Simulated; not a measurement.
# What other settings do to the phonons of AlSiPb (built on the sites of a database entry of SrAlSi), part 2 of 2

Wanted: the effect of changed and faulty phonon settings on AlSiPb (built on the sites of a database entry of SrAlSi).

DFT PBEsol, scalar-relativistic, plane waves, PAW.

So far, highest frequency on the path or at a solved wavevector (cm⁻¹): step 3 (the dispersion) 415.

The structure was built from a prototype and need not be the compound's stable phase.

### 4. Test: a typed displacement of 0.3 Å

The change under test: a typed displacement of 0.3 Å. A short step drowns in force noise and a long one picks up anharmonic terms. Against the base run the input also has finite displacements, to which this key belongs, in place of linear response, in the unit cell and a cap on SCF iterations.

Input file input.yaml:

```yaml
crystal:
  lattice:
    - [4.2500517568, -3.3196e-06, 0.0]
    - [-2.1250230036, 3.6806544486, 0.0]
    - [0.0, 0.0, 4.3372265115]
  atoms:
    - { symbol: Pb, position: [0.0, 0.0, 0.0] }
    - { symbol: Al, position: [0.6666666667, 0.3333333333, 0.5] }
    - { symbol: Si, position: [0.3333333333, 0.6666666667, 0.5] }
kpoints:
  mp_grid: { grid: [10, 10, 8] }
hamiltonian:
  xc: pbesol
scf:
  occupations: { method: methfessel_paxton, width: 0.15 }
  max_iter: 90
output:
  eigenvalues: true
phonons:
  method: fd
  supercell: [1, 1, 1]
  amplitude: 0.3
```

Command:

```
$ dft run input.yaml --threads 8 --pin off --max-ram 14336MiB --backend cpu --events-out ev --progress --plain --runs-dir out
```

Numbers of over 12 decimals in the logs are rounded to 6 here.

Log:

```text
[...]
Crystal: 3 atoms, lattice volume = 67.847 Å³
Basis set: ecut = 420 eV, 1317 PW (Γ), exchange–correlation on 60×60×60 points (8 copies of the dense FFT grid, shifted against one another)
Bands: 15, of which v1, the nominal top of the filled ones, is band 11 counted from 1 (10 counted from 0)
Symmetry: 12 space group operations
k-points: 70 of 800 (time reversal used)
[...]
SCF iter   1: F=—  HF=-12900.213771 eV  |F-HF|=—  |Δ(HF+E_count)|=         —  Δρ=2.81e-3  dr2=1.52e-2  ethr=1.77e-3  ⟨swp⟩=6.3  Hψ=6335  notcnv=0
[...]
SCF iter   8: F=-12900.208437 eV  HF=-12900.208437 eV  |F-HF|=2.00e-11  |Δ(HF+E_count)|=   2.07e-9  S|Δr|=    0.00e0  Δρ=3.00e-7  dr2=1.02e-10  ethr=4.76e-12  ⟨swp⟩=5.5  Hψ=4294  notcnv=0
SCF 1 converged in 8 iterations: F = -12900.208437 eV  dr2 = 1.02e-10
[...]
Symmetry: 6 space group operations
k-points: 94 of 800 (time reversal used)
[...]
iter 1 solved again at ethr=1.88e-4 eV; its pass at ethr=3.10e-3 eV (dr2=3.94e-2 eV) is discarded
[...]
SCF iter   9: F=-12900.061246 eV  HF=-12900.061246 eV  |F-HF|=3.64e-12  |Δ(HF+E_count)|=  3.64e-11  S|Δr|=    0.00e0  Δρ=8.75e-8  dr2=8.84e-12  ethr=1.00e-12  ⟨swp⟩=4.6  Hψ=4833  notcnv=0
SCF 2 converged in 9 iterations: F = -12900.061246 eV  dr2 = 8.84e-12
Symmetry: 2 space group operations
k-points: 260 of 800 (time reversal used)
[...]
SCF iter   9: F=-12900.198791 eV  HF=-12900.198791 eV  |F-HF|=3.64e-12  |Δ(HF+E_count)|=  1.64e-11  S|Δr|=    0.00e0  Δρ=1.00e-7  dr2=9.40e-12  ethr=1.00e-12  ⟨swp⟩=4.6  Hψ=13396  notcnv=0
SCF 3 converged in 9 iterations: F = -12900.198791 eV  dr2 = 9.40e-12
[...]
SCF iter   9: F=-12900.183036 eV  HF=-12900.183036 eV  |F-HF|=1.82e-12  |Δ(HF+E_count)|=  3.64e-12  S|Δr|=    0.00e0  Δρ=7.19e-8  dr2=4.23e-12  ethr=1.00e-12  ⟨swp⟩=4.2  Hψ=4375  notcnv=0
SCF 4 converged in 9 iterations: F = -12900.183036 eV  dr2 = 4.23e-12
[...]
SCF iter   9: F=-12899.828913 eV  HF=-12899.828913 eV  |F-HF|=0.00e0  |Δ(HF+E_count)|=  5.46e-12  S|Δr|=    0.00e0  Δρ=1.03e-7  dr2=9.50e-12  ethr=1.00e-12  ⟨swp⟩=4.6  Hψ=13188  notcnv=0
SCF 5 converged in 9 iterations: F = -12899.828913 eV  dr2 = 9.50e-12
[...]
SCF iter   9: F=-12900.157562 eV  HF=-12900.157562 eV  |F-HF|=9.09e-12  |Δ(HF+E_count)|=  1.46e-11  S|Δr|=    0.00e0  Δρ=9.32e-8  dr2=1.14e-11  ethr=1.00e-12  ⟨swp⟩=4.3  Hψ=4818  notcnv=0
SCF 6 converged in 9 iterations: F = -12900.157562 eV  dr2 = 1.14e-11
[...]
SCF iter   9: F=-12899.784673 eV  HF=-12899.784673 eV  |F-HF|=1.82e-12  |Δ(HF+E_count)|=  1.09e-11  S|Δr|=    0.00e0  Δρ=7.83e-8  dr2=7.27e-12  ethr=1.00e-12  ⟨swp⟩=4.5  Hψ=12197  notcnv=0
SCF 7 converged in 9 iterations: F = -12899.784673 eV  dr2 = 7.27e-12
the harmonic batch is solved at displacements of 0.01875 Å and a dr2 threshold of 1.0e-9 eV too, to whose constants those of the typed 0.3 Å and 1.0e-9 eV are held (scf.occupations.method, Limitations)
SCF iter   1: F=—  HF=-12900.213771 eV  |F-HF|=—  |Δ(HF+E_count)|=         —  Δρ=2.81e-3  dr2=1.52e-2  ethr=1.77e-3  ⟨swp⟩=6.3  Hψ=6335  notcnv=0
[...]
SCF iter   8: F=-12900.208437 eV  HF=-12900.208437 eV  |F-HF|=2.00e-11  |Δ(HF+E_count)|=   2.07e-9  S|Δr|=    0.00e0  Δρ=3.00e-7  dr2=1.02e-10  ethr=4.76e-12  ⟨swp⟩=5.5  Hψ=4294  notcnv=0
SCF 8 converged in 8 iterations: F = -12900.208437 eV  dr2 = 1.02e-10
[...]
SCF iter   6: F=-12900.207864 eV  HF=-12900.207864 eV  |F-HF|=2.18e-11  |Δ(HF+E_count)|=  1.53e-10  S|Δr|=    0.00e0  Δρ=3.51e-7  dr2=8.14e-11  ethr=1.00e-12  ⟨swp⟩=5.1  Hψ=5375  notcnv=0
SCF 9 converged in 6 iterations: F = -12900.207864 eV  dr2 = 8.14e-11
[...]
SCF iter   7: F=-12900.208435 eV  HF=-12900.208435 eV  |F-HF|=1.82e-12  |Δ(HF+E_count)|=  9.09e-12  S|Δr|=    0.00e0  Δρ=9.33e-8  dr2=6.25e-12  ethr=1.00e-12  ⟨swp⟩=4.0  Hψ=12945  notcnv=0
SCF 10 converged in 7 iterations: F = -12900.208435 eV  dr2 = 6.25e-12
[...]
SCF iter   6: F=-12900.208347 eV  HF=-12900.208347 eV  |F-HF|=1.82e-12  |Δ(HF+E_count)|=  7.64e-11  S|Δr|=    0.00e0  Δρ=3.16e-7  dr2=6.65e-11  ethr=1.00e-12  ⟨swp⟩=5.0  Hψ=5201  notcnv=0
SCF 11 converged in 6 iterations: F = -12900.208347 eV  dr2 = 6.65e-11
[...]
SCF iter   7: F=-12900.207033 eV  HF=-12900.207033 eV  |F-HF|=3.64e-12  |Δ(HF+E_count)|=  2.55e-11  S|Δr|=    0.00e0  Δρ=1.34e-7  dr2=1.68e-11  ethr=1.00e-12  ⟨swp⟩=4.8  Hψ=13703  notcnv=0
SCF 12 converged in 7 iterations: F = -12900.207033 eV  dr2 = 1.68e-11
[...]
SCF iter   6: F=-12900.208247 eV  HF=-12900.208247 eV  |F-HF|=9.09e-12  |Δ(HF+E_count)|=  1.35e-10  S|Δr|=    0.00e0  Δρ=2.94e-7  dr2=5.09e-11  ethr=1.00e-12  ⟨swp⟩=5.0  Hψ=5523  notcnv=0
SCF 13 converged in 6 iterations: F = -12900.208247 eV  dr2 = 5.09e-11
[...]
SCF iter   7: F=-12900.206857 eV  HF=-12900.206857 eV  |F-HF|=1.82e-12  |Δ(HF+E_count)|=  5.46e-12  S|Δr|=    0.00e0  Δρ=1.07e-7  dr2=8.75e-12  ethr=1.00e-12  ⟨swp⟩=4.4  Hψ=12536  notcnv=0
SCF 14 converged in 7 iterations: F = -12900.206857 eV  dr2 = 8.75e-12
WARN: the harmonic batch is taken at displacements of 0.01875 Å and a dr2 threshold of 1.0e-9 eV from here on, in place of the typed 0.3 Å and 1.0e-9 eV, a step that its levels, its solves or its constants may not bear out (scf.occupations.method, Limitations); of what is allowed (1 % of a squared frequency or a pattern's product, and what the solves leave) the two part by 750.69
WARN: the harmonic batch's force constants are those of 0.01875 Å and are not confirmed by those of another step (scf.occupations.method, Limitations): at a shorter step the SCFs' stop would leave too much of the work: a tighter phonons.dr2_threshold lets one be taken
SCF converged after 8 iterations
[...]
Free energy (F): -12900.208437 eV
[...]
Internal energy: -12900.207707 eV  (E = F + TS)
E sigma→0 (E₀):  -12900.208255 eV
Entropy (-TS):   -0.000731 eV (-0.244 meV/atom)
Fermi energy:    8.761375 eV
[...]
--- Band table (eV; the first three rows and the last of 70) ---
  k-point 0: bands = [... 7 lower, 5.6773, 7.3657, 7.3657, 8.8368, 8.8368, 9.5025, 11.9353, 14.3305]
  k-point 1: bands = [... 7 lower, 6.4387, 7.4019, 7.4019, 8.9714, 8.9714, 9.6233, 12.2219, 13.8530]
  k-point 2: bands = [... 7 lower, 7.4886, 7.4886, 7.6441, 9.3796, 9.3796, 9.9270, 12.7409, 13.2881]
  k-point 69: bands = [... 7 lower, 3.1137, 3.8847, 5.0631, 5.8986, 11.4349, 13.1012, 14.0912, 14.6310]
--- Phonons: 6 displaced members + reference (amplitude 0.01875 Å, Σ member SCF iterations 39) ---
  symmetry images taken by strict's conditions (phonons.symmetry_images: auto; settled by no image being taken that strict refuses)
  ASR residual: 3.860e-4 → 0.000e0 eV/Å²; symmetrization residual: 2.352e-4 eV/Å²
  largest component of a force at the reference: 1.1e-16 eV/Å
  ASR residual per site (eV/Å²): 3.86e-4 1.49e-4 2.80e-4
  Γ frequencies (cm⁻¹): -27.37 -9.23 -9.23 0.00 0.00 0.00 144.80 410.02 410.02
[...]
```

Elapsed: 27 s, on 8 threads of Arm Neoverse V2, shared host; peak memory 0.68 GiB.

Numbers from this step:

```
sum-rule residual before enforcement                    : 3.86e-4 eV/Å²
highest optical mode at the zone centre (no LO-TO term) : 410.0 cm⁻¹
lowest optical zone-centre mode                         : -27.37 cm⁻¹
```

Patterns of degenerate modes are one choice out of their space. Modes at Γ, with each element's share of the kinetic energy (negative means imaginary):

| mode | frequency (cm⁻¹) | symmetry | Pb % | Al % | Si % |
| --- | --- | --- | --- | --- | --- |
| 1 | -27.4 | A2'' | 1 | 36 | 63 |
| 2 | -9.2 | E' | 21 | 36 | 43 |
| 3 | -9.2 | E' | 21 | 36 | 43 |
| 4 | 0.0 | acoustic | 79 | 10 | 11 |
| 5 | 0.0 | acoustic | 79 | 10 | 11 |
| 6 | 0.0 | acoustic | 79 | 10 | 11 |
| 7 | 144.8 | A2'' | 20 | 53 | 26 |
| 8 | 410.0 | E' | 0 | 54 | 46 |
| 9 | 410.0 | E' | 0 | 54 | 46 |

With finite displacements and a typed displacement of 0.3 Å in place of linear response, the modes at Γ move by up to 0.3 cm⁻¹. The program judged the typed step too long and went on with 0.01875 Å, as its log says.

### 5. Test: first element's mass doubled

The change under test: first element's mass doubled. Force constants stay, and frequencies scale with the masses.

input.yaml, the sections that differ from step 4:

```yaml
scf:
  occupations: { method: methfessel_paxton, width: 0.15 }
phonons:
  method: dfpt
  qmesh: [2, 2, 2]
  temperatures: { t_max: 1000, t_step: 50 }
  qpath:
    path:
      - [[0.0, 0.0, 0.0], [0.5, 0.0, 0.0], [0.33333333, 0.33333333, 0.0], [0.0, 0.0, 0.0], [0.0, 0.0, 0.5], [0.5, 0.0, 0.5], [0.33333333, 0.33333333, 0.5], [0.0, 0.0, 0.5]]
      - [[0.5, 0.0, 0.5], [0.5, 0.0, 0.0]]
      - [[0.33333333, 0.33333333, 0.5], [0.33333333, 0.33333333, 0.0]]
    npoints: 10
  masses: [{ species: Pb, mass: 414.4 }]
# crystal, kpoints, hamiltonian, output: as in step 4
```

Log:

```text
[...]
Crystal: 3 atoms, lattice volume = 67.847 Å³
Basis set: ecut = 420 eV, 1317 PW (Γ), exchange–correlation on 60×60×60 points (8 copies of the dense FFT grid, shifted against one another)
Bands: 15, of which v1, the nominal top of the filled ones, is band 11 counted from 1 (10 counted from 0)
Symmetry: 12 space group operations
k-points: 70 of 800 (time reversal used)
[...]
SCF iter   1: F=—  HF=-12900.213761 eV  |F-HF|=—  |Δ(HF+E_count)|=         —  Δρ=2.81e-3  dr2=1.52e-2  ethr=1.77e-3  ⟨swp⟩=6.3  Hψ=6335  notcnv=0
[...]
SCF iter   9: F=-12900.208437 eV  HF=-12900.208437 eV  |F-HF|=0.00e0  |Δ(HF+E_count)|=  1.82e-12  S|Δr|=    0.00e0  Δρ=7.91e-8  dr2=4.62e-12  ethr=1.00e-12  ⟨swp⟩=6.7  Hψ=4936  notcnv=0
SCF 1 converged in 9 iterations: F = -12900.208437 eV  dr2 = 4.62e-12
[...]
SCF converged after 9 iterations
[...]
Free energy (F): -12900.208437 eV
[...]
Internal energy: -12900.207707 eV  (E = F + TS)
E sigma→0 (E₀):  -12900.208255 eV
Entropy (-TS):   -0.000731 eV (-0.244 meV/atom)
Fermi energy:    8.761376 eV
[...]
--- Band table (eV; the first three rows and the last of 70) ---
  k-point 0: bands = [... 7 lower, 5.6773, 7.3657, 7.3657, 8.8368, 8.8368, 9.5025, 11.9353, 14.3305]
  k-point 1: bands = [... 7 lower, 6.4387, 7.4019, 7.4019, 8.9714, 8.9714, 9.6234, 12.2219, 13.8530]
  k-point 2: bands = [... 7 lower, 7.4886, 7.4886, 7.6441, 9.3796, 9.3796, 9.9270, 12.7409, 13.2881]
  k-point 69: bands = [... 7 lower, 3.1137, 3.8847, 5.0631, 5.8986, 11.4349, 13.1012, 14.0912, 14.6310]
[...]
ASR residual: 4.012e-5 → 0.000e0 eV/Å²; symmetrization residual: 9.556e-6 eV/Å²
  ASR residual per site (eV/Å²): 4.01e-5 2.78e-5 3.50e-5
  Γ frequencies (cm⁻¹): -27.54 -9.01 -9.01 0.00 0.00 0.00 137.20 409.92 409.92
--- Phonons (arbitrary-q DFPT): 4 irreducible q on the 2×2×2 mesh ---
[...]
interpolated dispersion: 93 rows × 9 modes
[...]
```

Elapsed: 63 s, on 8 threads; peak memory 0.98 GiB; 7.9 min of CPU time.

Numbers from this step:

| Quantity | Value |
| --- | --- |
| sum-rule residual before enforcement | 4.01e-5 eV/Å² |
| highest optical mode at the zone centre (no LO-TO term) | 409.9 cm⁻¹ |
| lowest optical zone-centre mode | -27.54 cm⁻¹ |

Frequencies (cm⁻¹) solved at each irreducible wavevector; negative means imaginary. Frequencies by wavevector, by row:

| q in reciprocal lattice units | star | mode 1 | mode 2 | mode 3 | mode 4 | mode 5 | mode 6 | mode 7 | mode 8 | mode 9 |
| --- | --- | --- | --- | --- | --- | --- | --- | --- | --- | --- |
| 0 0 0 | 1 | -27.5 | -9 | -9 | 0 | 0 | 0 | 137.2 | 409.9 | 409.9 |
| 0 0 -0.5 | 1 | -87.5 | 22.1 | 22.1 | 48.6 | 95.9 | 95.9 | 147.7 | 409.5 | 409.5 |
| 0 -0.5 0 | 3 | 20.6 | 31 | 36.5 | 89.8 | 92.4 | 114.7 | 263.1 | 356.3 | 403.3 |
| 0 -0.5 -0.5 | 3 | -25.2 | 14.4 | 42.6 | 60.4 | 84.6 | 112 | 260.6 | 338.7 | 411.7 |

With first element's mass doubled the modes on the same q mesh, paired by rank, move by up to 20.1 cm⁻¹.

### 6. Results

| Property | Result |
| --- | --- |
| highest optical mode at the zone centre (no LO-TO term), base | 410 cm⁻¹ |
| lowest optical zone-centre mode, base | -27.6 cm⁻¹ |
| highest optical mode at the zone centre (no LO-TO term), a typed displacement of 0.3 Å | 410 cm⁻¹ |
| lowest optical zone-centre mode, a typed displacement of 0.3 Å | -27.4 cm⁻¹ |
| highest optical mode at the zone centre (no LO-TO term), first element's mass doubled | 410 cm⁻¹ |
| lowest optical zone-centre mode, first element's mass doubled | -27.5 cm⁻¹ |

Of the tests that ran, the largest move (20.1 cm⁻¹) comes with first element's mass doubled. With finite displacements and a typed displacement of 0.3 Å in place of linear response, the modes at Γ move by up to 0.3 cm⁻¹. The program judged the typed step too long and went on with 0.01875 Å, as its log says. With first element's mass doubled the modes on the same q mesh, paired by rank, move by up to 20.1 cm⁻¹. The base run itself has imaginary modes: it ran to its end, but the structure is not a minimum. The q mesh stands for a supercell only 8.5 Å across, so branches between the solved wavevectors are rough. With no gap, or one that is small against the smearing, the frequencies hang on the k mesh and the smearing, most of all near Kohn anomalies. The phonon runs are without spin polarisation, although the cell has an odd electron count. Spin-orbit coupling is left out, which can matter for the heavy elements here. A phonon run warned that its eigensolver left some bands unconverged in a pass. The starting cell was built on a prototype and not taken from a measurement, so the phase need not exist. These are harmonic frequencies at zero temperature: anharmonic shifts, linewidths and thermal expansion are left out.

[Logs are printed without paths, hosts, clocks, repeated set-up lines and the standing remarks that a program may print on its own settings, such as how far it seeks lower states.]

[Hosts, paths, dates, database ids (printed as entryN), source tags and the programs' standing remarks are cut or masked in the printed files.]
